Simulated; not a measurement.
The system is Y(0001) monolayer.

The cell holds 1 atom: 1 Y. Cell: a = 3.650 Å, b = 3.650 Å, c = 18.000 Å, α = 90.0°, β = 90.0°, γ = 60.0°. Vacuum lies along c.

```
Y
1.0
     3.65000    0.00000    0.00000
     1.82500    3.16099    0.00000
     0.00000    0.00000   18.00000
Y
1
Direct
  0.66667 0.66667 0.50000
```

Method: plane-wave DFT, PBE, built-in PAW. Run with metal Y, face 0001, setting 1 layer.

Running mean over 2.867 Å of the planar mean; the ramp of the sawtooth is left out.

Q: Give the electron's electrostatic potential energy less the Fermi level against z at this level of theory.

In the vacuum the potential turns flat, and its height over the Fermi level, 3.39 eV, is the work function of the face beside that plateau.

The electron's electrostatic potential energy less the Fermi level by z:

```
z (Å)  electron's electrostatic potential energy less the Fermi level (eV)
 2.88                                                                 3.39
 3.31                                                                 3.39
 3.74                                                                 3.38
 4.18                                                                 3.38
 4.61                                                                 3.37
 5.04                                                                 3.34
 5.47                                                                 3.27
 5.90                                                                 3.12
 6.19                                                                 2.92
 6.62                                                                 2.33
 7.06                                                                0.984
 7.49                                                                -1.28
 7.92                                                                -3.71
 8.35                                                                -5.37
 8.78                                                                -6.01
 9.22                                                                -6.01
 9.65                                                                -5.37
10.08                                                                -3.71
10.51                                                                -1.28
10.94                                                                0.984
11.38                                                                 2.33
11.81                                                                 2.92
12.10                                                                 3.12
12.53                                                                 3.27
12.96                                                                 3.34
13.39                                                                 3.37
13.82                                                                 3.38
14.26                                                                 3.38
14.69                                                                 3.39
15.12                                                                 3.39
```

Measured cost of this study's runs, whether or not they are used above (PBE, Y, k-mesh 13×13×1, cutoff 420 eV), all on 2 threads of Arm Neoverse N1, shared host:

| run | atoms | runs | wall time |
| --- | --- | --- | --- |
| SCF | 1 | 1 | 6.6 s |
| SCF | 2 | 1 | 8.3 s |
| SCF | 3 | 1 | 16 s |
| SCF | 4 | 1 | 25 s |
| SCF | 5 | 1 | 34 s |
| SCF | 6 | 1 | 49 s |
| SCF | 8 | 1 | 85 s |
| SCF | 10 | 1 | 2.6 min |
| SCF | 13 | 1 | 3.5 min |
| SCF | 7 | 3 | 51 to 97 s each |
| SCF (altered settings) | 1 | 1 | 17 s |

[Logs are printed without paths, hosts, clocks, repeated set-up lines and the standing remarks that a program may print on its own settings, such as how far it seeks lower states.]

[Hosts, paths, dates, database ids (printed as entryN), source tags and the programs' standing remarks are cut or masked in the printed files.]

[Maps of the electrostatic potential energy from the program leave out the sawtooth potential of an applied field or a dipole correction, so their vacuum need not be flat; planar profiles and work functions include it.]
